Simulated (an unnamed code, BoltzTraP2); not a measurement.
**Ca2TeS (invented, started as alpha-NaFeO2): deformation potentials from strained cells**

Wanted: volume and shear deformation potentials of Ca2TeS (invented, started as alpha-NaFeO2), with elastic constants from the same runs. The cell was relaxed beforehand at this level; its volume lies 4.3 % under that of the starting entry.

Calculated with the unnamed code; DFT PBEsol, scalar-relativistic, plane waves, PAW.

### Step 1. Starting point

The structure is trigonal, space group R-3m (No. 166). The conventional cell has a = 4.200 Å, b = 4.200 Å, c = 20.803 Å, α = 90.00°, β = 90.00°, γ = 120.00°. S has 6 Ca at 2.88 Å nearest. Nearest to Te lie 6 Ca at 3.09 Å. Nearest to Ca lie 3 S at 2.88 Å and 3 Te at 3.09 Å. Farther neighbours and most contacts between anions are not listed.

### Step 2. Tighter thresholds

The runs that follow take small differences, which need a base closer to rest than an ordinary relaxation gives.

input.yaml

```yaml
crystal:
  lattice:
    - [2.099794409, 1.2123168673, 6.9344910641]
    - [-2.099794409, 1.2123168673, 6.9344910641]
    - [0.0, -2.4246337345, 6.9344910641]
  atoms:
    - { symbol: S, position: [1.0, 0.0, 0.0] }
    - { symbol: Te, position: [0.5, 0.5, 0.5] }
    - { symbol: Ca, position: [0.2585886154, 0.2585886154, 0.2585886154] }
    - { symbol: Ca, position: [0.7414113846, 0.7414113846, 0.7414113846] }
kpoints:
  mp_grid: { grid: [9, 9, 9] }
hamiltonian:
  xc: pbesol
scf:
  occupations: { method: fixed }
output:
  forces: true
  stress: true
  eigenvalues: true
relax:
  adjacent_minimum: "off"
  f_tol: 0.001
  max_steps: 60
  cell: { stress_tol: 0.01 }
```

Run with:

```
$ dft run input.yaml --threads 2 --pin off --max-ram 5120MiB --backend cpu --events-out ev --progress --plain --runs-dir out
```

Numbers of over 12 decimals in the logs are rounded to 6 here.

Log:

```text
[...]
cell:  # Å, volume = 105.9153 Å³
    - [2.099794, 1.212317, 6.934491]
    - [-2.099794, 1.212317, 6.934491]
    - [0.0, -2.424634, 6.934491]
  atoms:
    - { symbol: S, position: [1.0, 0.0, 0.0] }
    - { symbol: Te, position: [0.500000, 0.500000, 0.500000] }
    - { symbol: Ca, position: [0.258589, 0.258589, 0.258589] }
    - { symbol: Ca, position: [0.741411, 0.741411, 0.741411] }
[key lines of the parts left out:]
SCF converged after 6 iterations
Free energy (F): -11381.435218 eV
Fermi energy:    7.553407 eV
P = ⅓ Tr σ = -0.0004 GPa (-0.004 kbar)
```

Run time: 15 s. Hardware: 2 threads of Arm Neoverse V1, shared host; peak memory 0.49 GiB.

Little changed from the start: no atom moved by 0.005 Å and no cell edge by 0.1 %.

Numbers from this step:

| Property | Result |
| --- | --- |
| free energy | -11381.4352 eV |
| pressure | -4.10e-4 GPa |
| energy per atom | -2845.3588 eV |
| volume per atom | 26.48 Å³ |
| VBM k | 0, 0, 0 |
| CBM k | 0.1111, -0.4444, -0.4444 |
| gap on the ground-state mesh | 1.200 eV |
| direct gap on the ground-state mesh | 2.124 eV |

### Step 3. Curvature at the band edges

The curvature is taken from levels at small steps around each extremum, in 13 directions and at two step lengths.

input.yaml, the sections that differ from step 2:

```yaml
scf:
  occupations: { method: gaussian, width: 0.01 }
  n_extra_bands: 10
output:
  eigenvalues: true
  eigenstates:
    kpoints:
      - [0.0, -0.5, -0.5]
      - [0.002673541, -0.502673541, -0.5]
      - [0.00154357, -0.49845643, -0.50308714]
      - [0.008829268, -0.491170732, -0.491170732]
      - [0.002981948, -0.500799011, -0.502182937]
      - [0.000799011, -0.502981948, -0.497817063]
      - [0.008133715, -0.495647244, -0.493756765]
      - [-0.004352756, -0.508133715, -0.506243235]
      [... 98 more points cut here ...]
checkpoint:
  read: start.run
  write: ck
  compress: false
  write_wavefunctions: false
  write_every: 100000
# crystal, kpoints, hamiltonian: as in step 2
# relax: removed
```

Log:

```text
Warning: checkpoint.read: basis.xc_grid differs: saved 2, current 1 (points along each axis for each point of the dense box; where the key is left out runs that use forces, runs that use the stress, dielectric runs by a finite field, finite-displacement phonons, runs of phonons.displacement_patterns under a GGA or a meta-GGA, phonons by method: dfpt, dielectric runs by the response, runs on support functions, runs on [...]
[...]
--- Band table (eV; the first three rows and the last of 85) ---
  k-point 0: bands = [... 17 lower, 5.3448, 6.9008, 7.5534, 7.5534, 10.1120, 10.4263, 10.4263, 10.5167, ... 6 higher]
  k-point 1: bands = [... 17 lower, 5.3334, 6.6984, 6.9429, 7.3835, 10.3083, 10.3828, 10.7096, 10.7723, ... 6 higher]
  k-point 2: bands = [... 17 lower, 5.3003, 5.8303, 6.3868, 7.0503, 10.0487, 10.8478, 11.1764, 11.2528, ... 6 higher]
  k-point 84: bands = [... 17 lower, 5.4172, 5.6744, 6.8269, 7.1423, 10.1809, 10.6056, 10.9387, 11.3306, ... 6 higher]
[key lines of the parts left out:]
SCF converged after 3 iterations
Free energy (F): -11381.435243 eV
Fermi energy:    8.153453 eV
```

It took 11 s on 2 threads; peak memory 0.49 GiB.

This step gave:

```
gap                             : 1.163 eV
least direct gap at the extrema : 2.105 eV
```

Principal masses from central differences at 0.008 and 0.03 1/Å; none where several bands meet, where no mass tensor could be fitted or where the gap at the point is too small for a parabola. Band extrema:

```
      band  point  k1    k2    k3  valleys in the zone  degeneracy  E - E_VBM (eV)  direct gap there (eV)  m1 (m_e)  m2 (m_e)  m3 (m_e)  DOS mass of one valley (m_e)  conductivity mass (m_e)  non-parabolicity (1/eV)
conduction      F   0  -0.5  -0.5                    3           1           1.163                  2.105     0.253     0.283      1.42                         0.467                    0.366                        -
   valence      Γ   0     0     0                    1           2               0                  2.559         -         -         -                             -                        -                        -
```

The refined gap is 1.163 eV, 37 meV under the value on the ground-state mesh, which misses an extremum. Spin–orbit coupling is left out, and with these heavy atoms it can move the edges and change the masses.

### Step 4. Strained cell: uniform, +0.5 %

Uniform scaling of the cell gives the volume potentials and the stiffness against it.

The cell differs from the one that the last finished run ended in (a 7.346 → 7.383 Å, b 7.346 → 7.383 Å, c 7.346 → 7.383 Å).

input.yaml

```yaml
crystal:
  lattice:
    - [2.110293381, 1.2183784516, 6.9691635194]
    - [-2.110293381, 1.2183784516, 6.9691635194]
    - [0.0, -2.4367569032, 6.9691635194]
  atoms:
    - { symbol: S, position: [1.0, 0.0, 0.0] }
    - { symbol: Te, position: [0.5, 0.5, 0.5] }
    - { symbol: Ca, position: [0.2585886154, 0.2585886154, 0.2585886154] }
    - { symbol: Ca, position: [0.7414113846, 0.7414113846, 0.7414113846] }
kpoints:
  mp_grid: { grid: [6, 6, 6] }
hamiltonian:
  xc: pbesol
scf:
  occupations: { method: gaussian, width: 0.01 }
  n_extra_bands: 8
output:
  forces: true
  stress: true
  eigenvalues: true
  eigenstates:
    kpoints: [[0.0, 0.5, 0.5], [0.5, 0.0, 0.5], [0.5, 0.5, 0.0], [0.0, 0.0, 0.0]]
  write_potential: true
  volumetric_format: npy
relax:
  adjacent_minimum: "off"
  f_tol: 0.002
  max_steps: 30
```

Log:

```text
[...]
--- Relaxed structure (3 steps of the walk, 2 accepted, 0 SCFs on fresh bases) ---
  F+E_penalty+E_count = -11381.42949830 eV   max|allowed force component| = 2.576e-5 eV/Å
  atoms:
    - { symbol: S, position: [1.000000, -1.1102230246251565e-16, -5.551115123125783e-17] }
    - { symbol: Te, position: [0.500000, 0.500000, 0.500000] }
    - { symbol: Ca, position: [0.258511, 0.258511, 0.258511] }
    - { symbol: Ca, position: [0.741489, 0.741489, 0.741489] }
[key lines of the parts left out:]
SCF converged after 4 iterations
Free energy (F): -11381.429498 eV
Fermi energy:    7.978528 eV
P = ⅓ Tr σ = -0.7027 GPa (-7.027 kbar)
```

It took 9.6 s on 2 threads; peak memory 0.42 GiB.

Hardly anything moved in the relaxation; the energy changed by under 0.2 meV an atom.

From the run's Fermi level; bands 1 to 21 are filled. Levels at the listed points:

```
 k1   k2   k3  band 19 (eV)  band 20 (eV)  band 21 (eV)  band 22 (eV)  band 23 (eV)  band 24 (eV)
  0  0.5  0.5        -2.519        -2.041        -1.527        0.6058         2.933         3.566
0.5    0  0.5        -2.519        -2.041        -1.527        0.6058         2.933         3.566
0.5  0.5    0        -2.519        -2.041        -1.527        0.6058         2.933         3.566
  0    0    0        -1.248       -0.6058       -0.6058         1.906         2.287         2.287
```

The pressure is -0.70 GPa.

### Step 5. Strained cell: uniform, -0.5 %

The same strain reversed: the difference of the two runs gives the linear term.

The cell differs from the one that the last finished run ended in (a 7.383 → 7.309 Å, b 7.383 → 7.309 Å, c 7.383 → 7.309 Å).

Edit input.yaml of step 4 so:

```diff
@@ -2,5 +2,5 @@
   lattice:
-    - [2.110293381, 1.2183784516, 6.9691635194]
-    - [-2.110293381, 1.2183784516, 6.9691635194]
-    - [0.0, -2.4367569032, 6.9691635194]
+    - [2.0892954369, 1.206255283, 6.8998186088]
+    - [-2.0892954369, 1.206255283, 6.8998186088]
+    - [0.0, -2.4125105659, 6.8998186088]
   atoms:
```

Log:

```text
[...]
Crystal: 4 atoms, lattice volume = 104.335 Å³
Basis set: ecut = 420 eV, 2015 PW (Γ), FFT grids on a1−a2, a2, −a2+a3, exchange–correlation on 60×100×60 points (8 copies of the dense FFT grid, shifted against one another)
Bands: 29, of which v1, the nominal top of the filled ones, is band 21 counted from 1 (20 counted from 0)
Symmetry: 12 space group operations
[...]
--- Relaxed structure (3 steps of the walk, 2 accepted, 0 SCFs on fresh bases) ---
  F+E_penalty+E_count = -11381.42910847 eV   max|allowed force component| = 2.712e-5 eV/Å
  atoms:
    - { symbol: S, position: [1.0, -5.551115123125783e-17, 5.551115123125783e-17] }
    - { symbol: Te, position: [0.500000, 0.500000, 0.5] }
    - { symbol: Ca, position: [0.258639, 0.258639, 0.258639] }
    - { symbol: Ca, position: [0.741361, 0.741361, 0.741361] }
[key lines of the parts left out:]
SCF converged after 4 iterations
Free energy (F): -11381.429108 eV
Fermi energy:    8.295467 eV
P = ⅓ Tr σ = 0.7801 GPa (7.801 kbar)
```

Run time: 8.4 s. Hardware: 2 threads; peak memory 0.41 GiB.

Hardly anything moved in the relaxation; the energy changed by under 0.2 meV an atom.

From the run's Fermi level; bands 1 to 21 are filled. Levels at the listed points:

```
 k1   k2   k3  band 19 (eV)  band 20 (eV)  band 21 (eV)  band 22 (eV)  band 23 (eV)  band 24 (eV)
  0  0.5  0.5        -2.554        -2.042        -1.518        0.5564         3.013         3.689
0.5    0  0.5        -2.554        -2.042        -1.518        0.5564         3.013         3.689
0.5  0.5    0        -2.554        -2.042        -1.518        0.5564         3.013         3.689
  0    0    0        -1.219       -0.5564       -0.5564         2.046         2.294         2.294
```

The pressure is 0.78 GPa.

### Step 6. Strained cell: along x, +0.5 %

A stretch along x gives the potentials and stresses for that axis.

The cell differs from the one that the last finished run ended in (a 7.309 → 7.349 Å, b 7.309 → 7.349 Å, c 7.309 → 7.346 Å).

Edit input.yaml of step 5 so:

```diff
@@ -2,5 +2,5 @@
   lattice:
-    - [2.0892954369, 1.206255283, 6.8998186088]
-    - [-2.0892954369, 1.206255283, 6.8998186088]
-    - [0.0, -2.4125105659, 6.8998186088]
+    - [2.110293381, 1.2123168673, 6.9344910641]
+    - [-2.110293381, 1.2123168673, 6.9344910641]
+    - [0.0, -2.4246337345, 6.9344910641]
   atoms:
```

Log:

```text
[...]
Crystal: 4 atoms, lattice volume = 106.445 Å³
Basis set: ecut = 420 eV, 2081 PW (Γ), FFT grids on a1−a2, a2, −a2+a3, exchange–correlation on 60×100×60 points (8 copies of the dense FFT grid, shifted against one another)
Bands: 29, of which v1, the nominal top of the filled ones, is band 21 counted from 1 (20 counted from 0)
Symmetry: 4 space group operations
[...]
--- Relaxed structure (3 steps of the walk, 3 accepted, 0 SCFs on fresh bases) ---
  F+E_penalty+E_count = -11381.43232943 eV   max|allowed force component| = 6.923e-4 eV/Å
  atoms:
    - { symbol: S, position: [1.0, 5.551115123125783e-17, 0.0] }
    - { symbol: Te, position: [0.500000, 0.500000, 0.5] }
    - { symbol: Ca, position: [0.258306, 0.258306, 0.259058] }
    - { symbol: Ca, position: [0.741694, 0.741694, 0.740942] }
[key lines of the parts left out:]
SCF converged after 4 iterations
Free energy (F): -11381.432329 eV
Fermi energy:    8.084423 eV
P = ⅓ Tr σ = -0.2288 GPa (-2.288 kbar)
```

Elapsed: 17 s, on 2 threads; peak memory 0.48 GiB.

Hardly anything moved in the relaxation; the energy changed by under 0.2 meV an atom.

From the run's Fermi level; bands 1 to 21 are filled. Levels at the listed points:

```
 k1   k2   k3  band 19 (eV)  band 20 (eV)  band 21 (eV)  band 22 (eV)  band 23 (eV)  band 24 (eV)
  0  0.5  0.5        -2.522        -2.038        -1.522        0.5889         2.967          3.61
0.5    0  0.5        -2.522        -2.038        -1.522        0.5889         2.967          3.61
0.5  0.5    0        -2.526        -2.034        -1.559        0.5871         2.954         3.598
  0    0    0         -1.23       -0.6134       -0.5871         1.955         2.265           2.3
```

### Step 7. Strained cell: along x, -0.5 %

The same strain reversed: the difference of the two runs gives the linear term.

The cell differs from the one that the last finished run ended in (γ 33.4 → 33.1°; other edges change by under 0.2 %).

Edit input.yaml of step 6 so:

```diff
@@ -2,4 +2,4 @@
   lattice:
-    - [2.110293381, 1.2123168673, 6.9344910641]
-    - [-2.110293381, 1.2123168673, 6.9344910641]
+    - [2.0892954369, 1.2123168673, 6.9344910641]
+    - [-2.0892954369, 1.2123168673, 6.9344910641]
     - [0.0, -2.4246337345, 6.9344910641]
```

Log:

```text
[...]
Crystal: 4 atoms, lattice volume = 105.386 Å³
Basis set: ecut = 420 eV, 2025 PW (Γ), FFT grids on a1−a2, a2, −a2+a3, exchange–correlation on 60×100×60 points (8 copies of the dense FFT grid, shifted against one another)
Bands: 29, of which v1, the nominal top of the filled ones, is band 21 counted from 1 (20 counted from 0)
Symmetry: 4 space group operations
[...]
--- Relaxed structure (2 steps of the walk, 2 accepted, 0 SCFs on fresh bases) ---
  F+E_penalty+E_count = -11381.43215049 eV   max|allowed force component| = 3.333e-4 eV/Å
  atoms:
    - { symbol: S, position: [1.0, 0.0, 0.0] }
    - { symbol: Te, position: [0.500000, 0.500000, 0.5] }
    - { symbol: Ca, position: [0.258845, 0.258845, 0.258083] }
    - { symbol: Ca, position: [0.741155, 0.741155, 0.741917] }
[key lines of the parts left out:]
SCF converged after 4 iterations
Free energy (F): -11381.432150 eV
Fermi energy:    8.199759 eV
P = ⅓ Tr σ = 0.2645 GPa (2.645 kbar)
```

Wall time 12 s (2 threads); peak memory 0.48 GiB; 23 s of CPU time.

Hardly anything moved in the relaxation; the energy changed by under 0.2 meV an atom.

From the run's Fermi level; bands 1 to 21 are filled. Levels at the listed points:

```
 k1   k2   k3  band 19 (eV)  band 20 (eV)  band 21 (eV)  band 22 (eV)  band 23 (eV)  band 24 (eV)
  0  0.5  0.5        -2.564        -2.057        -1.537        0.5616         2.966         3.636
0.5    0  0.5        -2.564        -2.057        -1.537        0.5616         2.966         3.636
0.5  0.5    0        -2.559        -2.062        -1.499        0.5632         2.978         3.651
  0    0    0         -1.25       -0.5888       -0.5615         1.983          2.27         2.305
```

### Step 8. Strained cell: along z, +0.5 %

A stretch along z gives the potentials and stresses for that axis.

The cell differs from the one that the last finished run ended in (a 7.343 → 7.379 Å, b 7.343 → 7.379 Å, c 7.346 → 7.379 Å).

Edit input.yaml of step 7 so:

```diff
@@ -2,5 +2,5 @@
   lattice:
-    - [2.0892954369, 1.2123168673, 6.9344910641]
-    - [-2.0892954369, 1.2123168673, 6.9344910641]
-    - [0.0, -2.4246337345, 6.9344910641]
+    - [2.099794409, 1.2123168673, 6.9691635194]
+    - [-2.099794409, 1.2123168673, 6.9691635194]
+    - [0.0, -2.4246337345, 6.9691635194]
   atoms:
```

Log:

```text
[...]
Crystal: 4 atoms, lattice volume = 106.445 Å³
Basis set: ecut = 420 eV, 2069 PW (Γ), FFT grids on a1−a2, a2, −a2+a3, exchange–correlation on 60×100×60 points (8 copies of the dense FFT grid, shifted against one another)
Bands: 29, of which v1, the nominal top of the filled ones, is band 21 counted from 1 (20 counted from 0)
Symmetry: 12 space group operations
[...]
--- Relaxed structure (3 steps of the walk, 2 accepted, 0 SCFs on fresh bases) ---
  F+E_penalty+E_count = -11381.43226396 eV   max|allowed force component| = 2.232e-6 eV/Å
  atoms:
    - { symbol: S, position: [1.0, 0.0, 0.0] }
    - { symbol: Te, position: [0.5, 0.5, 0.5] }
    - { symbol: Ca, position: [0.258541, 0.258541, 0.258541] }
    - { symbol: Ca, position: [0.741459, 0.741459, 0.741459] }
[key lines of the parts left out:]
SCF converged after 4 iterations
Free energy (F): -11381.432264 eV
Fermi energy:    8.091999 eV
P = ⅓ Tr σ = -0.2307 GPa (-2.307 kbar)
```

Run time: 8.2 s. Hardware: 2 threads; peak memory 0.42 GiB.

From the run's Fermi level; bands 1 to 21 are filled. Levels at the listed points:

```
 k1   k2   k3  band 19 (eV)  band 20 (eV)  band 21 (eV)  band 22 (eV)  band 23 (eV)  band 24 (eV)
  0  0.5  0.5        -2.558        -2.062        -1.518        0.5807         2.941         3.601
0.5    0  0.5        -2.558        -2.062        -1.518        0.5807         2.941         3.601
0.5  0.5    0        -2.558        -2.062        -1.518        0.5807         2.941         3.601
  0    0    0        -1.267       -0.5807       -0.5807         1.935         2.293         2.293
```

[end of part 1 of 2]

[Launcher and loader lines and one remark on files are left out of these logs.]

[Logs are printed without paths, hosts, clocks, repeated set-up lines and the standing remarks that a program may print on its own settings, such as how far it seeks lower states.]

[Hosts, paths, dates, database ids (printed as entryN), source tags and the programs' standing remarks are cut or masked in the printed files.]
